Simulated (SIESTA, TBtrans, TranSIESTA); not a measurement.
# Green-function transport: 5 In atoms in a B chain, part 2 of 6

Wanted: T(E) and the current-voltage curve of 5 In atoms in a B chain. The current runs along the third cell vector; the first and last atoms are layers of the leads.

SIESTA 5.4.2, TranSIESTA 5.4.2 and TBtrans 5.4.2; LDA, numerical atomic orbitals (DZP), PseudoDojo norm-conserving files converted to PSML; Green functions with half-infinite leads (the session's first sound run).

So far. Step 2 (The electrode): SIESTA lists orbital radii in bohr. The longest on the lead's atoms, 6.34 bohr, is 3.36 Å, so two such orbitals overlap up to 6.71 Å; the nearest atoms of layers two apart are 9.30 Å apart. The projectors of the pseudopotentials let the Hamiltonian reach a little farther than the overlap.

### 3. Self-consistent junction, 0 V, case first run

This step: LDA, numerical atomic orbitals (DZP), PseudoDojo norm-conserving files converted to PSML; open system by non-equilibrium Green functions (TranSIESTA 5.4.2).

Now the junction itself. A periodic cycle gives a start, then the density is found from Green functions with open boundaries, summed on a complex contour that starts below the deepest valence shell.

The input, DEV.fdf:

```
SystemLabel DEV
NumberOfAtoms 19
NumberOfSpecies 2
%block ChemicalSpeciesLabel
  1 5 B
  2 49 In
%endblock ChemicalSpeciesLabel
LatticeConstant 1.0 Ang
%block LatticeVectors
  9.000000 0.000000 0.000000
  0.000000 9.000000 0.000000
  0.000000 0.000000 36.403200
%endblock LatticeVectors
AtomicCoordinatesFormat Ang
%block AtomicCoordinatesAndAtomicSpecies
  4.500000 4.500000 0.775000 1
  4.500000 4.500000 2.325000 1
  4.500000 4.500000 3.875000 1
  4.500000 4.500000 5.425000 1
  4.500000 4.500000 6.975000 1
  4.500000 4.500000 8.525000 1
  4.500000 4.500000 10.075000 1
  4.500000 4.500000 12.301600 2
  4.500000 4.500000 15.251600 2
  4.500000 4.500000 18.201600 2
  4.500000 4.500000 21.151600 2
  4.500000 4.500000 24.101600 2
  4.500000 4.500000 26.328200 1
  4.500000 4.500000 27.878200 1
  4.500000 4.500000 29.428200 1
  4.500000 4.500000 30.978200 1
  4.500000 4.500000 32.528200 1
  4.500000 4.500000 34.078200 1
  4.500000 4.500000 35.628200 1
%endblock AtomicCoordinatesAndAtomicSpecies
XC.Functional LDA
XC.Authors PW92
PAO.BasisSize DZP
PAO.EnergyShift 0.01 Ry
PAO.SplitNorm 0.15
Mesh.Cutoff 250 Ry
ElectronicTemperature 300 K
Spin non-polarized
MaxSCFIterations 200
SCF.MustConverge true
SCF.DM.Tolerance 0.002
SCF.H.Tolerance 0.03 eV
TS.SCF.DM.Tolerance 0.0001
TS.SCF.H.Tolerance 2.205e-04 Ry
SCF.Mixer.Method Pulay
SCF.Mixer.Weight 0.1
SCF.Mixer.History 10
WriteMullikenPop 1
%block kgrid.MonkhorstPack
  1 0 0 0.0
  0 1 0 0.0
  0 0 5 0.0
%endblock kgrid.MonkhorstPack
%block TS.Elecs
  Left
  Right
%endblock TS.Elecs
%block TS.Elec.Left
  HS ELEC.TSHS
  DM-init bulk
  chemical-potential Left
  semi-inf-direction -A3
  electrode-position 1
  bulk true
  Eta 0.0001 eV
  Out-of-core true
  tbt.Out-of-core false
%endblock TS.Elec.Left
%block TS.Elec.Right
  HS ELEC.TSHS
  DM-init bulk
  chemical-potential Right
  semi-inf-direction +A3
  electrode-position end -1
  bulk true
  Eta 0.0001 eV
  Out-of-core true
  tbt.Out-of-core false
%endblock TS.Elec.Right
%block TS.ChemPots
  Left
  Right
%endblock TS.ChemPots
%block TS.ChemPot.Left
  mu V/2
  contour.eq
    begin
      C-Left
      T-Left
    end
%endblock TS.ChemPot.Left
%block TS.Contour.C-Left
  part circle
  from -40.0 eV + V/2 to -10 kT + V/2
  points 25
  method g-legendre
%endblock TS.Contour.C-Left
%block TS.Contour.T-Left
  part tail
  from prev to inf
  points 10
  method g-fermi
%endblock TS.Contour.T-Left
%block TS.ChemPot.Right
  mu -V/2
  contour.eq
    begin
      C-Right
      T-Right
    end
%endblock TS.ChemPot.Right
%block TS.Contour.C-Right
  part circle
  from -40.0 eV - V/2 to -10 kT - V/2
  points 25
  method g-legendre
%endblock TS.Contour.C-Right
%block TS.Contour.T-Right
  part tail
  from prev to inf
  points 10
  method g-fermi
%endblock TS.Contour.T-Right
TS.Elecs.Neglect.Principal true
TS.Contours.Eq.Pole 2.5 eV
%block TS.Contours.nEq
  neq
%endblock TS.Contours.nEq
%block TS.Contour.nEq.neq
  part line
  from -|V|/2 - 5 kT to |V|/2 + 5 kT
  delta 0.02 eV
  method mid-rule
%endblock TS.Contour.nEq.neq
SaveElectrostaticPotential true
DM.UseSaveDM true
SolutionMethod transiesta
TS.Voltage 0 eV
TS.SCF.dQ.Converge false
TS.Contours.nEq.Eta 0.005 eV
```

Command:

```sh
$ OMP_NUM_THREADS=1 mpirun -n 4 siesta DEV.fdf > main.scf0.out
```

Output:

```text
[set-up: chosen lines alone; mixer, timer, moment and ruler lines and repeats of a warning are left out throughout]
                           *  WELCOME TO SIESTA  *
reinit: Reading from file DEV.fdf
reinit: System Label: DEV
Semicore shell(s) with 10 electrons included in the valence for In
# WARNING: This information might be incomplete!
siesta: System type = chain
initatomlists: Number of atoms, orbitals, and projectors:     19   272   202
redata: Spin configuration                          = none
redata: Mesh Cutoff                                 =   250.0000 Ry
redata: Max. number of SCF Iter                     =      200
Total number of electrons:   107.000000
siesta: k-grid: Number of k-points = 3
ts: Voltage                                         =    0.0000 Volts
ts: Electronic temperature                          =  300.000000 K
ts: Solution method                                 =    BTD
ts:           >> Electrodes <<
ts: >> Left
ts:   Semi-infinite direction for electrode         = negative wrt. E3
ts:   Chemical shift                                =    0.000000 eV
ts:   Electronic temperature                        =  300.000000 K
ts:   Bulk H, S in electrode region                 =    T
ts: >> Right
ts:   Semi-infinite direction for electrode         = positive wrt. E3
ts:   Chemical shift                                =    0.000000 eV
ts:   Electronic temperature                        =  300.000000 K
ts:   Bulk H, S in electrode region                 =    T
ts:            >> Residual contour <<
ts:    Number of poles                              =   16
ts:          >> Equilibrium contour <<
 Left principal cell is perfect!
 Right principal cell is perfect!
Attempting to read DM, EDM from TSDE file... Failed...
Attempting to read DM from file... Failed...
transiesta: Initialization run using siesta
InitMesh: MESH = 90 x 90 x 360 = 2916000
InitMesh: Mesh cutoff (required, used) =   250.000   270.289 Ry
[...]
iscf     Eharris(eV)        E_KS(eV)     FreeEng(eV)     dDmax    Ef(eV) dHmax(eV)
   scf:    1    -9424.232758    -9867.014982    -9867.082398  1.947798 -5.604195 85.235140
   scf:    2    -8027.146992    -9598.795739    -9598.853929  0.925082 -8.675921130.695513
   scf:    3    -9906.841717   -10072.550253   -10072.606969  0.902602 -6.354956 20.910300
   scf:    4    -9693.728058    -9984.562905    -9984.606633  0.649759 -6.696729 60.460288
   scf:    5   -10115.418897   -10062.474552   -10062.518993  0.308886 -6.369446 32.097269
   scf:    6   -10039.211777   -10052.321171   -10052.358181  0.114146 -6.253455 34.112876
   scf:    7   -10015.147907   -10079.248584   -10079.305315  0.440400 -5.703267 20.313712
   scf:    8   -10085.015939   -10082.425067   -10082.480425  0.032614 -5.403043 19.236395
   scf:    9   -10093.531273   -10088.931061   -10088.977614  0.058570 -5.496675 10.844547
   scf:   10   -10090.802106   -10089.955612   -10090.000996  0.018070 -5.523514  8.867523
   scf:   11   -10089.978251   -10091.444781   -10091.493907  0.120293 -5.641896  2.645042
   scf:   12   -10091.577465   -10091.523731   -10091.574647  0.010151 -5.644189  2.397572
   scf:   13   -10091.756216   -10091.680094   -10091.729938  0.016660 -5.633768  0.812782
   scf:   14   -10091.415630   -10091.626578   -10091.675912  0.017295 -5.619664  1.392454
   scf:   15   -10090.925730   -10091.337442   -10091.385781  0.020373 -5.598091  3.649110
   scf:   16   -10089.394228   -10091.200780   -10091.254133  0.084842 -5.671124  4.202530
   scf:   17   -10091.711989   -10091.485630   -10091.537740  0.016638 -5.669835  2.764207
   scf:   18   -10091.765525   -10091.690589   -10091.741079  0.024042 -5.656366  0.582391
   scf:   19   -10091.703800   -10091.698868   -10091.749098  0.003609 -5.658562  0.229752
   scf:   20   -10091.700666   -10091.700620   -10091.750653  0.002814 -5.656699  0.021021
   scf:   21   -10091.697428   -10091.699556   -10091.749428  0.002256 -5.655987  0.214927
   scf:   22   -10091.700927   -10091.700605   -10091.750602  0.001844 -5.657609  0.052200
   scf:   23   -10091.700422   -10091.700591   -10091.750645  0.000821 -5.658486  0.025894
SCF Convergence by DM+H criterion
max |DM_out - DM_in|         :     0.0008209898
max |H_out - H_in|      (eV) :     0.0258944307
SCF cycle converged after 23 iterations
[...]
*  WELCOME TO TRANSIESTA  *
[...]
transiesta: Initializing bulk DM in electrodes.
[...]
transiesta: Charge distribution, target =    107.00000
Total charge                  [Q]  :    106.95765
Device                        [D]  :     75.45972
Left                          [E1] :    13.66025
Left                 / device [C1] :     1.41884
Right                         [E2] :    13.66025
Right                / device [C2] :     1.41884
Other                         [O]  :      1.33975
Excess charge                [dQ]  : -4.23476E-02
ts-q:         D        E1        C1        E2        C2         dQ
[... further lines left out ...]
ts-q:    75.341    13.660     1.443    13.660     1.436 -0.120E+00
ts-scf:    6   -10607.511157   -10607.512940   -10607.512940  0.011895 -5.658486  0.256675
ts-q:    75.348    13.660     1.439    13.660     1.440 -0.113E+00
ts-scf:    7   -10607.623748   -10607.566394   -10607.566394  0.009067 -5.658486  0.175363
ts-q:    75.450    13.660     1.442    13.660     1.441 -0.656E-02
ts-scf:    8   -10609.100195   -10608.299445   -10608.299445  0.023537 -5.658486  0.470940
ts-q:    75.428    13.660     1.440    13.660     1.440 -0.316E-01
ts-scf:    9   -10607.954430   -10608.137240   -10608.137240  0.002692 -5.658486  0.345128
ts-q:    75.205    13.660     1.426    13.660     1.426 -0.284E+00
ts-scf:   10   -10604.436312   -10606.473816   -10606.473816  0.031104 -5.658486  0.854843
ts-q:    75.172    13.660     1.423    13.660     1.423 -0.322E+00
ts-scf:   11   -10605.881053   -10606.204225   -10606.204225  0.004894 -5.658486  1.035648
ts-q:    75.329    13.660     1.434    13.660     1.434 -0.142E+00
ts-scf:   12   -10608.755223   -10607.401515   -10607.401515  0.021016 -5.658486  0.146418
ts-q:    75.364    13.660     1.438    13.660     1.438 -0.996E-01
ts-scf:   13   -10608.070641   -10607.716330   -10607.716330  0.005906 -5.658486  0.013215
ts-q:    75.365    13.660     1.438    13.660     1.438 -0.990E-01
ts-scf:   14   -10607.708889   -10607.712347   -10607.712347  0.000340 -5.658486  0.009674
ts-q:    75.365    13.660     1.438    13.660     1.438 -0.988E-01
ts-scf:   15   -10607.715595   -10607.713894   -10607.713894  0.000125 -5.658486  0.006222
ts-q:    75.365    13.660     1.438    13.660     1.438 -0.995E-01
ts-scf:   16   -10607.702935   -10607.708730   -10607.708730  0.000159 -5.658486  0.002375
ts-q:    75.365    13.660     1.438    13.660     1.438 -0.995E-01
ts-scf:   17   -10607.708362   -10607.708556   -10607.708556  0.000011 -5.658486  0.002141
SCF Convergence by DM+H criterion
max |DM_out - DM_in|         :     0.0000114189
max |H_out - H_in|      (eV) :     0.0021413668
     Q(TS) - Q(dev)          :    -0.0995086240
SCF cycle converged after 17 iterations
[...]
siesta: E_KS(eV) =           -10090.7748
[...]
Max    1.046341    constrained
[...]
Max    1.046341    constrained
[...]
transiesta: Charge distribution, target =    107.00000
Total charge                  [Q]  :    106.90049
Device                        [D]  :     75.36483
Left                          [E1] :    13.66025
Left                 / device [C1] :     1.43771
Right                         [E2] :    13.66025
Right                / device [C2] :     1.43770
Other                         [O]  :      1.33975
Excess charge                [dQ]  : -9.95086E-02
[...]
siesta: Final energy (eV):
siesta:  Band Struct. =   -1528.273095
siesta:       Kinetic =    6356.592738
siesta:       Hartree =    8362.139128
siesta:         Edftu =       0.000000
siesta:       Eso     =       0.000000
siesta:    Ext. field =       0.000000
siesta:         Exch. =   -2820.375734
siesta:         Corr. =    -280.926162
siesta:     Bulk bias =       0.000000
siesta:   Exch.-corr. =   -3101.301895
siesta:  Ion-electron =  -22550.825522
siesta:       Ion-ion =     842.620728
siesta:       Ekinion =       0.000000
siesta: D3 dispersion =       0.000000
siesta:         Total =  -10090.774825
ts:         E-dN  =       0.000000
ts:     Band Stru =   -1260.558957
ts:       Kinetic =    5881.884136
ts:      Ion-elec =  -22593.050652
ts:         Total =  -10607.708556
siesta:         Fermi =      -5.658486
siesta: Atomic forces (eV/Ang):
siesta:      1    0.000000    0.000000    0.004903
siesta:      2   -0.000000   -0.000000    0.009610
siesta:      3    0.000000   -0.000000   -0.005112
siesta:      4   -0.000000   -0.000000    0.032522
siesta:      5   -0.000000    0.000000    0.025127
siesta:      6    0.000000   -0.000000    0.265434
siesta:      7   -0.000000   -0.000000    1.046341
siesta:      8   -0.000000   -0.000000   -0.733690
siesta:      9    0.000000    0.000000   -0.525348
siesta:     10    0.000000    0.000000    0.000008
siesta:     11    0.000000   -0.000000    0.525375
siesta:     12   -0.000000   -0.000000    0.733728
siesta:     13   -0.000000    0.000000   -1.046316
siesta:     14    0.000000   -0.000000   -0.265399
siesta:     15    0.000000    0.000000   -0.025150
siesta:     16    0.000000    0.000000   -0.032547
siesta:     17    0.000000    0.000000    0.005077
siesta:     18    0.000000   -0.000000   -0.009636
siesta:     19   -0.000000   -0.000000   -0.004927
siesta: ----------------------------------------
siesta:    Tot   -0.000000    0.000000   -0.000001
[...]
WARNING: BASIS_ENTHALPY and BASIS_HARRIS_ENTHALPY files are deprecated. They will be removed in future releases.
[...]
Mulliken Atomic Populations:
Atom #   charge [q] valence [e]  Species
     1    -0.000000    3.000000  B
     2     0.000000    3.000000  B
     3    -0.000031    3.000031  B
     4    -0.015573    3.015573  B
     5    -0.033376    3.033376  B
     6    -0.010309    3.010309  B
     7     0.018345    2.981655  B
     8     0.086096   12.913904  In
     9     0.004465   12.995535  In
    10     0.000262   12.999738  In
    11     0.004465   12.995535  In
    12     0.086098   12.913902  In
    13     0.018347    2.981653  B
    14    -0.010305    3.010305  B
    15    -0.033375    3.033375  B
    16    -0.015572    3.015572  B
    17    -0.000031    3.000031  B
    18     0.000000    3.000000  B
    19     0.000000    3.000000  B
--------------------
 Total     0.099509
[...]
dhscf: Vacuum level (max, mean) =   -0.149771   -0.761851 eV
[...]
Job completed
Job completed
```

Elapsed: 45 s, on 4 MPI ranks of Arm Neoverse N1, shared host; peak memory 1.2 GiB.

This step gave:

| Property | Result |
| --- | --- |
| orbitals | 272 |
| excess charge of the open region | -0.0995 e |

The open region is not held to a fixed charge; it ends 0.100 electron under neutrality, which can shift levels. The largest force on an atom between the electrode layers and over 3 Å from them is 1.0 eV/Å, so this geometry lies well off its minimum at this level.

(Continued in part 3 of 6.)

[Logs are printed without paths, hosts, clocks, repeated set-up lines and the standing remarks that a program may print on its own settings, such as how far it seeks lower states.]

[Hosts, paths, dates, database ids (printed as entryN), source tags and the programs' standing remarks are cut or masked in the printed files.]

[The hand estimate by Mott's formula is printed only where it lies within 25 % of the full integral.]
